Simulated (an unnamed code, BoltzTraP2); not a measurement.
## CsTlCl2 (invented, alpha-NaFeO2 type): band edges, effective masses and transport

Wanted: the gap, valleys, effective masses and constant-relaxation-time transport of CsTlCl2 (invented, alpha-NaFeO2 type).

Program: the unnamed code. Level of theory: DFT PBE, scalar-relativistic, plane waves, PAW. Results are calculated unless marked as measured.

Report form: the programs' logs are mostly left out.

### 1. Starting point

Symmetry: R-3m, No. 166, trigonal system. Conventional cell: a = 4.801 Å, b = 4.801 Å, c = 23.521 Å, α = 90.00°, β = 90.00°, γ = 120.00°. Nearest to Cs lie 6 Cl at 3.40 Å. Nearest to Tl lie 6 Cl at 3.40 Å. Cl has 3 Cs at 3.40 Å and 3 Tl at 3.40 Å nearest. Farther neighbours and most contacts between anions are not listed.

### 2. A first look on a coarse mesh

A cheap first run: it tells metal from semiconductor and sets the mesh and the occupations of what follows.

File input.yaml:

```yaml
crystal:
  lattice:
    - [2.400628, 1.386003, 7.840417]
    - [-2.400628, 1.386003, 7.840417]
    - [0.0, -2.772006, 7.840417]
  atoms:
    - { symbol: Cs, position: [1.0, 0.0, 0.0] }
    - { symbol: Tl, position: [0.5, 0.5, 0.5] }
    - { symbol: Cl, position: [0.25, 0.25, 0.25] }
    - { symbol: Cl, position: [0.75, 0.75, 0.75] }
kpoints:
  mp_grid: { grid: [6, 6, 6] }
hamiltonian:
  xc: pbe
scf:
  occupations: { method: gaussian, width: 0.1 }
output:
  forces: true
  stress: true
  eigenvalues: true
```

Command:

```console
> dft run input.yaml --threads 2 --pin off --max-ram 5120MiB --backend cpu --events-out ev --progress --plain --runs-dir out
```

It took 2.7 s on 2 threads of Arm Neoverse V2, shared host; peak memory 0.45 GiB; 5.3 s of CPU time.

This step gave:

- free energy: -19279.8505 eV
- pressure: 0.1882 GPa
- energy per atom: -4819.9626 eV
- volume per atom: 39.13 Å³
- VBM k: 0, 0, -0.5
- CBM k: -0.5, -0.5, -0.5
- gap on the ground-state mesh: 3.758 eV
- direct gap on the ground-state mesh: 3.809 eV

Force by atom:

| atom | x (eV/Å) | y (eV/Å) | z (eV/Å) | size |
| --- | --- | --- | --- | --- |
| Cs1 | 0.000 | 0.000 | 0.000 | 0.000 |
| Tl2 | 0.000 | 0.000 | 0.000 | 0.000 |
| Cl3 | 0.000 | 0.000 | -0.363 | 0.363 |
| Cl4 | 0.000 | 0.000 | 0.363 | 0.363 |

The cell starts near rest (0.2 GPa), and the mesh shows a gap of 3.76 eV.

### 3. Relaxing the structure

Band edges move by tens of meV for each per cent of volume, so cell and ions are relaxed before anything is read from the bands.

input.yaml, the sections that differ from step 2:

```yaml
scf:
  occupations: { method: gaussian, width: 0.02 }
output:
  forces: true
  stress: true
  eigenvalues: true
  write_density: true
  write_potential: true
  elf: true
  volumetric_format: npy
relax:
  adjacent_minimum: "off"
  f_tol: 0.005
  max_steps: 80
  cell: { stress_tol: 0.05 }
# crystal, kpoints, hamiltonian: as in step 2
```

Elapsed: 14 s, on 2 threads; peak memory 0.49 GiB.

The steps of the relaxation:

| step | energy less that of the first step (eV) | largest force component (eV/Å) | pressure (GPa) | volume (Å³) |
| --- | --- | --- | --- | --- |
| 1 | 0.0000 | 0.3631 | 0.19 | 156.52 |
| 2 | -0.0522 | 0.0742 | -0.04 | 157.53 |
| 3 | -0.0547 | 0.0009 | -0.02 | 157.13 |
| 4* | -0.0547 | 0.0008 | -0.02 | 157.13 |

Relaxation steps marked * repeat the geometry before them on a plane-wave basis chosen anew for their cell, so energy and pressure can jump there.

Forces are held to the 12 operations that the run works with; a distortion that breaks them can't arise in this run.

| conventional cell, symmetrised | before | after | change |
| --- | --- | --- | --- |
| a (Å) | 4.801 | 4.808 | +0.1 % |
| b (Å) | 4.801 | 4.808 | +0.1 % |
| c (Å) | 23.521 | 23.549 | +0.1 % |
| volume (Å³/atom) | 39.13 | 39.28 | +0.4 % |

The atoms that moved most (Å, as changes of fractional coordinates times the final cell):

| atom | dx | dy | dz | length |
| --- | --- | --- | --- | --- |
| Cl3 | 0.000 | 0.000 | -0.151 | 0.151 |
| Cl4 | 0.000 | 0.000 | 0.151 | 0.151 |

Final coordinates:

```cif
data_structure
_symmetry_space_group_name_H-M 'P 1'
_symmetry_Int_Tables_number 1
_cell_length_a 8.3259
_cell_length_b 8.3259
_cell_length_c 8.3259
_cell_angle_alpha 33.563
_cell_angle_beta 33.563
_cell_angle_gamma 33.563
_cell_volume 157.13
loop_
_atom_site_label
_atom_site_type_symbol
_atom_site_fract_x
_atom_site_fract_y
_atom_site_fract_z
_atom_site_occupancy
Cs1 Cs 0.00000 0.00000 0.00000 1
Tl2 Tl 0.50000 0.50000 0.50000 1
Cl3 Cl 0.24361 0.24361 0.24361 1
Cl4 Cl 0.75639 0.75639 0.75639 1
```

Numbers from this step:

* free energy: -19279.9052 eV
* pressure: -0.01668 GPa
* energy per atom: -4819.9763 eV
* volume per atom: 39.28 Å³
* gap on the ground-state mesh: 3.623 eV
* direct gap on the ground-state mesh: 3.771 eV

Electrostatic potential energy in the ac plane of the conventional cell at fractional y = 0.000, with atoms of Cs and Tl and Cl within 0.2 Å of it. With pseudopotentials it is smooth inside the atoms' cores, unlike the true potential.

Ten even steps from '0' (-35 eV) to '9' (8 eV), each cell a mean:
```
33579999998643
88999999999998
99999999999999
99999999999999
89999999999999
01699999999830
45899999999964
99999988899999
99999999999999
99999999999999
88999999999988
00379999998610
01589999998631
99999999999999
99999999999999
99999988999999
99999988999999
23799999999852
12699999999841
99999999999999
99999999999999
99999999999999
78899999999988
33478999998533
```
Columns run along a (4.8 Å; values clipped at the 3rd and 97th percentile), rows up along c (23.5 Å), edges of the conventional cell, whose origin can differ from the input's. Atoms in or near the plane, at fractional coordinates: Cs at (0.00, 0.00), Tl at (0.00, 0.50), Cl at (0.00, 0.24), Cl at (0.00, 0.76).

Valence density in the ac plane of the conventional cell at fractional y = 0.000, with atoms of Cs and Tl and Cl within 0.2 Å of it. It is the smooth field of the valence electrons, not physical close to the nuclei.

Values in e/Å³, 24 rows by 14 columns, each cell a mean:
```
0.8 0.9 0.7 0.3 0.1 0.0 0.0 0.0 0.0 0.1 0.2 0.5 0.9 0.8
0.2 0.1 0.1 0.0 0.0 0.1 0.1 0.1 0.1 0.1 0.0 0.1 0.1 0.1
0.0 0.0 0.0 0.0 0.0 0.1 0.1 0.1 0.1 0.1 0.0 0.0 0.0 0.0
0.0 0.0 0.0 0.0 0.0 0.1 0.1 0.1 0.1 0.1 0.0 0.0 0.0 0.0
0.4 0.3 0.1 0.1 0.1 0.1 0.1 0.1 0.1 0.1 0.1 0.1 0.2 0.3
0.9 1.5 0.9 0.3 0.1 0.0 0.0 0.0 0.0 0.1 0.2 0.6 1.3 1.3
1.1 1.0 0.5 0.2 0.1 0.0 0.0 0.0 0.0 0.0 0.1 0.3 0.8 1.1
0.1 0.1 0.0 0.0 0.1 0.1 0.1 0.1 0.1 0.1 0.0 0.0 0.0 0.1
0.0 0.0 0.0 0.0 0.0 0.1 0.1 0.1 0.1 0.1 0.0 0.0 0.0 0.0
0.0 0.0 0.0 0.0 0.0 0.1 0.1 0.1 0.1 0.1 0.0 0.0 0.0 0.0
0.2 0.2 0.1 0.1 0.1 0.1 0.1 0.1 0.1 0.1 0.1 0.1 0.1 0.2
4.9 3.0 1.1 0.3 0.1 0.0 0.0 0.0 0.0 0.1 0.2 0.6 2.0 4.2
3.6 2.2 0.9 0.3 0.1 0.0 0.0 0.0 0.0 0.1 0.1 0.5 1.5 3.1
0.1 0.1 0.1 0.0 0.1 0.1 0.1 0.1 0.1 0.1 0.0 0.1 0.1 0.1
0.0 0.0 0.0 0.0 0.0 0.1 0.1 0.1 0.1 0.0 0.0 0.0 0.0 0.0
0.0 0.0 0.0 0.0 0.0 0.1 0.1 0.1 0.1 0.1 0.0 0.0 0.0 0.0
0.1 0.1 0.1 0.0 0.0 0.1 0.1 0.1 0.1 0.1 0.0 0.1 0.1 0.1
1.1 1.2 0.7 0.2 0.1 0.0 0.0 0.0 0.0 0.0 0.1 0.4 1.0 1.2
1.0 1.3 0.8 0.3 0.1 0.0 0.0 0.0 0.0 0.1 0.2 0.5 1.2 1.2
0.2 0.1 0.1 0.1 0.1 0.1 0.1 0.1 0.1 0.1 0.1 0.1 0.1 0.2
0.0 0.0 0.0 0.0 0.0 0.1 0.1 0.1 0.1 0.1 0.0 0.0 0.0 0.0
0.0 0.0 0.0 0.0 0.0 0.1 0.1 0.1 0.1 0.1 0.0 0.0 0.0 0.0
0.3 0.2 0.1 0.1 0.0 0.1 0.1 0.1 0.1 0.0 0.1 0.1 0.2 0.3
0.6 0.9 0.9 0.4 0.1 0.0 0.0 0.0 0.0 0.1 0.2 0.6 1.0 0.8
```
Columns run along a (4.8 Å), rows up along c (23.5 Å), edges of the conventional cell, whose origin can differ from the input's. Atoms in or near the plane, at fractional coordinates: Cs at (0.00, 0.00), Tl at (0.00, 0.50), Cl at (0.00, 0.24), Cl at (0.00, 0.76).

ELF in the ac plane of the conventional cell at fractional y = 0.000, with atoms of Cs and Tl and Cl within 0.2 Å of it. It is the smooth field of the valence electrons, not physical close to the nuclei.

Ten even steps from '0' (0.01) to '9' (0.85), each cell a mean:
```
68973000016997
54211355420134
00001233321000
00000122110000
76421122211367
69984100026997
99862000014799
43101466520023
00001233310000
00001233210000
32111355421123
23432000013432
23431011012442
22101456521112
00001122210000
00001344421000
54211355420135
89973000025898
79973100026998
65311123211245
00000111110000
00001344321000
66311244311256
47984000027995
```
Columns run along a (4.8 Å), rows up along c (23.5 Å), edges of the conventional cell, whose origin can differ from the input's. Atoms in or near the plane, at fractional coordinates: Cs at (0.00, 0.00), Tl at (0.00, 0.50), Cl at (0.00, 0.24), Cl at (0.00, 0.76).

### 4. Tighter thresholds

The runs that follow take small differences, which need a base closer to rest than an ordinary relaxation gives.

input.yaml, the sections that differ from step 3:

```yaml
crystal:
  lattice:
    - [2.4038865645, 1.3878845551, 7.8495247447]
    - [-2.4038865645, 1.3878845551, 7.8495247447]
    - [0.0, -2.7757691102, 7.8495247447]
  atoms:
    - { symbol: Cs, position: [1.0, 0.0, 0.0] }
    - { symbol: Tl, position: [0.5, 0.5, 0.5] }
    - { symbol: Cl, position: [0.2436078119, 0.2436078119, 0.2436078119] }
    - { symbol: Cl, position: [0.7563921881, 0.7563921881, 0.7563921881] }
scf:
  occupations: { method: fixed }
relax:
  adjacent_minimum: "off"
  f_tol: 0.001
  max_steps: 60
  cell: { stress_tol: 0.01 }
# kpoints, hamiltonian, output: as in step 3
```

Wall time 14 s (2 threads); peak memory 0.48 GiB.

The steps of the relaxation:

| step | energy less that of the first step (eV) | largest force component (eV/Å) | pressure (GPa) | volume (Å³) |
| --- | --- | --- | --- | --- |
| 1 | 0.0000 | 0.0008 | -0.02 | 157.13 |
| 2 | 0.0000 | 0.0003 | -0.01 | 157.04 |
| 3 | 0.0000 | 0.0000 | 0.00 | 156.91 |
| 4* | 0.0000 | 0.0000 | 0.00 | 156.91 |

Relaxation steps marked * repeat the geometry before them on a plane-wave basis chosen anew for their cell, so energy and pressure can jump there.

The run keeps the 12 symmetry operations that it works with, so distortions that break them were not tested.

| conventional cell, symmetrised | before | after | change |
| --- | --- | --- | --- |
| a (Å) | 4.808 | 4.810 | +0.0 % |
| b (Å) | 4.808 | 4.810 | +0.0 % |
| c (Å) | 23.549 | 23.498 | -0.2 % |
| volume (Å³/atom) | 39.28 | 39.23 | -0.1 % |

Final coordinates:

```xyz
4
Lattice="2.4048 1.3884 7.8326 -2.4048 1.3884 7.8326 0.0000 -2.7768 7.8326" Properties=species:S:1:pos:R:3 pbc="T T T"
Cs    2.4048    1.3884    7.8326
Tl    0.0000    0.0000   11.7489
Cl    0.0000    0.0000    5.7233
Cl    0.0000    0.0000   17.7744
```

This step gave:

- pressure: 0.004122 GPa
- volume per atom: 39.23 Å³
- gap on the ground-state mesh: 3.618 eV
- direct gap on the ground-state mesh: 3.770 eV

ELF in the ac plane of the conventional cell at fractional y = 0.000, with atoms of Cs and Tl and Cl within 0.2 Å of it. It is the smooth field of the valence electrons, not physical close to the nuclei.

Ten even steps from '0' (0.01) to '9' (0.85), each cell a mean:
```
68973000016997
54211355420135
00001233320000
00000122110000
76421122211367
69984100026997
99862000014799
43101466520023
00001233310000
00001233210000
33211355421123
23432000013432
23431011012442
22101456521112
00001122210000
00001344421000
54211355420135
89973000025898
79973100025998
65311123211246
00000111110000
00001344321000
66411244311256
47984000027995
```
Columns run along a (4.8 Å), rows up along c (23.5 Å), edges of the conventional cell, whose origin can differ from the input's. Atoms in or near the plane, at fractional coordinates: Cs at (0.00, 0.00), Tl at (0.00, 0.50), Cl at (0.00, 0.24), Cl at (0.00, 0.76).

Electrostatic potential energy in the ac plane of the conventional cell at fractional y = 0.000, with atoms of Cs and Tl and Cl within 0.2 Å of it. With pseudopotentials it is smooth inside the atoms' cores, unlike the true potential.

Ten even steps from '_' (-35 eV) to '@' (8 eV), each cell a mean:
```
----++##@@@@@@@@@@@@%%**==--
%%%%@@@@@@@@@@@@@@@@@@@@@@%%
@@@@@@@@@@@@@@@@@@@@@@@@@@@@
@@@@@@@@@@@@@@@@@@@@@@@@@@@@
%%@@@@@@@@@@@@@@@@@@@@@@@@@@
__..**@@@@@@@@@@@@@@@@%%--__
==++%%@@@@@@@@@@@@@@@@@@**==
@@@@@@@@@@@@%%%%%%@@@@@@@@@@
@@@@@@@@@@@@@@@@@@@@@@@@@@@@
@@@@@@@@@@@@@@@@@@@@@@@@@@@@
%%%%@@@@@@@@@@@@@@@@@@@@%%%%
____--##@@@@@@@@@@@@%%**..__
__..++%%@@@@@@@@@@@@%%**--..
@@@@@@@@@@@@@@@@@@@@@@@@@@@@
@@@@@@@@@@@@@@@@@@@@@@@@@@@@
@@@@@@@@@@@@%%%%@@@@@@@@@@@@
@@@@@@@@@@@@%%%%@@@@@@@@@@@@
::--##@@@@@@@@@@@@@@@@%%++::
..::**@@@@@@@@@@@@@@@@%%==..
@@@@@@@@@@@@@@@@@@@@@@@@@@@@
@@@@@@@@@@@@@@@@@@@@@@@@@@@@
@@@@@@@@@@@@@@@@@@@@@@@@@@@@
##%%%%@@@@@@@@@@@@@@@@@@%%##
----==##%%@@@@@@@@@@%%++----
```
Columns run along a (4.8 Å; values clipped at the 3rd and 97th percentile), rows up along c (23.5 Å), edges of the conventional cell, whose origin can differ from the input's. Atoms in or near the plane, at fractional coordinates: Cs at (0.00, 0.00), Tl at (0.00, 0.50), Cl at (0.00, 0.24), Cl at (0.00, 0.76).

Valence density in the ac plane of the conventional cell at fractional y = 0.000, with atoms of Cs and Tl and Cl within 0.2 Å of it. It is the smooth field of the valence electrons, not physical close to the nuclei.

Ten steps, logarithmic in the rise over the least value, from '_' (0.0 e/Å³) to '@' (4.9 e/Å³), each cell a mean:
```
****++==::..______..--++****
--::........::::........::::
________....::::::..________
________....::::::..________
==--::......::::......::--==
**##**==::..______..--++####
****++--....______..::==****
..........::::::::..........
________....::::::..________
________....::::....________
----::......::::........::--
@@%%**==::..______..--++%%@@
@@%%**--::..____....::++##@@
::::........::::::......::::
________....::::....________
________..::::::::..________
::::........::::::......::::
****++--..________..::==**##
**##**==::..______..--++**##
--::::......::::::......::--
________....::::::..________
________..::::::::..________
==--::................::----
++****==::..______..--++****
```
Columns run along a (4.8 Å), rows up along c (23.5 Å), edges of the conventional cell, whose origin can differ from the input's. Atoms in or near the plane, at fractional coordinates: Cs at (0.00, 0.00), Tl at (0.00, 0.50), Cl at (0.00, 0.24), Cl at (0.00, 0.76).

### 5. Bands over the whole zone

A mesh of 18×18×18 points at fixed density shows where the extrema lie and feeds the interpolation.

File input.yaml:

```yaml
crystal:
  lattice:
    - [2.4048010121, 1.3884125117, 7.832579311]
    - [-2.4048010121, 1.3884125117, 7.832579311]
    - [0.0, -2.7768250234, 7.832579311]
  atoms:
    - { symbol: Cs, position: [1.0, 0.0, 0.0] }
    - { symbol: Tl, position: [0.5, 0.5, 0.5] }
    - { symbol: Cl, position: [0.2435696792, 0.2435696792, 0.2435696792] }
    - { symbol: Cl, position: [0.7564303208, 0.7564303208, 0.7564303208] }
kpoints:
  mp_grid: { grid: [6, 6, 6] }
  band_path:
    path:
      - [[0.0, 0.0, 0.0], [0.5, 0.5, 0.5], [0.81238564, 0.18761436, 0.5]]
      - [[0.5, -0.18761436, 0.18761436], [0.5, 0.0, 0.0], [0.0, 0.0, 0.0], [0.34380718, -0.34380718, 0.0]]
      - [[0.65619282, 0.0, 0.34380718], [0.5, 0.0, 0.5], [0.0, 0.0, 0.0]]
    npoints: 8
hamiltonian:
  xc: pbe
scf:
  occupations: { method: gaussian, width: 0.01 }
  n_extra_bands: 10
output:
  eigenvalues: true
  boltztrap: { nscf_kmesh: [18, 18, 18] }
checkpoint:
  read: start.run
  write: ck
  compress: false
  write_wavefunctions: false
  write_every: 100000
```

Run time: 47 s. Hardware: 2 threads; peak memory 1.3 GiB.

Electronic bands along the path, in eV, zero at the Fermi level of the run; v1 is the highest filled band, c1 the lowest empty one:

| point | v4 | v3 | v2 | v1 | c1 | c2 | c3 | c4 |
| --- | --- | --- | --- | --- | --- | --- | --- | --- |
| Γ | -2.64 | -2.64 | -2.57 | -2.36 | 2.35 | 3.76 | 4.12 | 4.12 |
| halfway | -2.76 | -2.60 | -2.60 | -2.11 | 2.04 | 3.92 | 3.98 | 3.98 |
| T | -2.79 | -2.58 | -2.58 | -1.96 | 1.81 | 3.87 | 3.87 | 3.96 |
| halfway | -2.86 | -2.59 | -2.56 | -1.95 | 2.72 | 3.23 | 3.87 | 4.46 |
| H2 | -3.09 | -2.61 | -2.56 | -1.83 | 3.12 | 3.21 | 3.55 | 4.62 |
| jump to H0 | -3.09 | -2.61 | -2.56 | -1.83 | 3.12 | 3.21 | 3.55 | 4.62 |
| halfway | -2.93 | -2.73 | -2.57 | -1.87 | 2.75 | 3.35 | 3.74 | 4.92 |
| L | -3.02 | -2.54 | -2.51 | -1.81 | 2.39 | 3.31 | 4.09 | 4.52 |
| halfway | -2.90 | -2.64 | -2.57 | -1.97 | 2.67 | 3.06 | 4.08 | 4.31 |
| Γ | -2.64 | -2.64 | -2.57 | -2.36 | 2.35 | 3.76 | 4.12 | 4.12 |
| halfway | -2.76 | -2.74 | -2.65 | -1.95 | 2.83 | 2.93 | 4.00 | 4.52 |
| S0 | -3.02 | -2.68 | -2.54 | -1.84 | 3.15 | 3.22 | 3.50 | 4.68 |
| jump to S2 | -3.02 | -2.68 | -2.54 | -1.84 | 3.15 | 3.22 | 3.50 | 4.68 |
| halfway | -3.00 | -2.68 | -2.55 | -1.91 | 2.74 | 3.58 | 3.63 | 4.09 |
| F | -2.78 | -2.74 | -2.72 | -2.07 | 2.60 | 3.59 | 3.66 | 4.15 |
| halfway | -2.90 | -2.57 | -2.56 | -1.89 | 2.47 | 3.18 | 4.01 | 4.14 |
| Γ | -2.64 | -2.64 | -2.57 | -2.36 | 2.35 | 3.76 | 4.12 | 4.12 |

On this path the gap is indirect, 3.61 eV, with the valence top between T and H2 and the conduction bottom at T. The least direct gap is 3.77 eV.

### 6. Locating the extrema

An extremum need not lie on a mesh point. Small steps around each candidate give slope and curvature, and a Newton step moves towards the true extremum.

input.yaml, the sections that differ from step 5:

```yaml
kpoints:
  mp_grid: { grid: [6, 6, 6] }
output:
  eigenvalues: true
  eigenstates:
    kpoints:
      - [0.222222222, -0.5, -0.222222222]
      - [0.238509743, -0.51628752, -0.222222222]
      - [0.231625826, -0.490596396, -0.241029431]
      - [0.27527164, -0.446950582, -0.169172804]
      - [0.240388591, -0.504867664, -0.235520927]
      - [0.227089886, -0.518166368, -0.208923518]
      - [0.271250842, -0.474005413, -0.184710619]
      - [0.196227635, -0.549028619, -0.259733826]
      - [0.266383178, -0.455839044, -0.198009324]
      - [0.191359971, -0.530862251, -0.27303253]
      - [0.205934702, -0.48371248, -0.222222222]
      - [0.212818618, -0.509403604, -0.203415014]
      - [0.169172804, -0.553049418, -0.27527164]
      - [0.204055854, -0.495132336, -0.208923518]
      - [0.217354558, -0.481833632, -0.235520927]
      - [0.173193603, -0.525994587, -0.259733826]
      - [0.248216809, -0.450971381, -0.184710619]
      - [0.178061267, -0.544160956, -0.246435121]
      - [0.253084473, -0.469137749, -0.171411914]
# crystal, hamiltonian, scf, checkpoint: as in step 5
```

Wall time 4.5 s (2 threads); peak memory 0.45 GiB.

### 7. Search between mesh points

input.yaml, the sections that differ from step 6:

```yaml
output:
  eigenvalues: true
  eigenstates:
    kpoints:
      - [0.236379849, -0.5, -0.236379849]
      - [0.241809023, -0.505429173, -0.236379849]
      - [0.239514384, -0.496865465, -0.242648919]
      - [0.254062989, -0.482316861, -0.21869671]
      - [0.242435306, -0.501622555, -0.240812751]
      - [0.238002404, -0.506055456, -0.231946948]
      - [0.252722723, -0.491335138, -0.223875982]
      - [0.227714987, -0.516342873, -0.248883717]
      - [0.251100168, -0.485279681, -0.228308883]
      - [0.226092432, -0.510287417, -0.253316619]
      - [0.230950676, -0.494570827, -0.236379849]
      - [0.233245315, -0.503134535, -0.23011078]
      - [0.21869671, -0.517683139, -0.254062989]
      - [0.230324393, -0.498377445, -0.231946948]
      - [0.234757295, -0.493944544, -0.240812751]
      - [0.220036976, -0.508664862, -0.248883717]
      - [0.245044712, -0.483657127, -0.223875982]
      - [0.221659531, -0.514720319, -0.244450816]
      - [0.246667266, -0.489712583, -0.21944308]
# crystal, kpoints, hamiltonian, scf, checkpoint: as in step 6
```

Run time: 4.5 s. Hardware: 2 threads; peak memory 0.45 GiB.

(Continued in part 2 of 2.)

[Launcher and loader lines and one remark on files are left out of these logs.]

[Logs are printed without paths, hosts, clocks, repeated set-up lines and the standing remarks that a program may print on its own settings, such as how far it seeks lower states.]

[Hosts, paths, dates, database ids (printed as entryN), source tags and the programs' standing remarks are cut or masked in the printed files.]
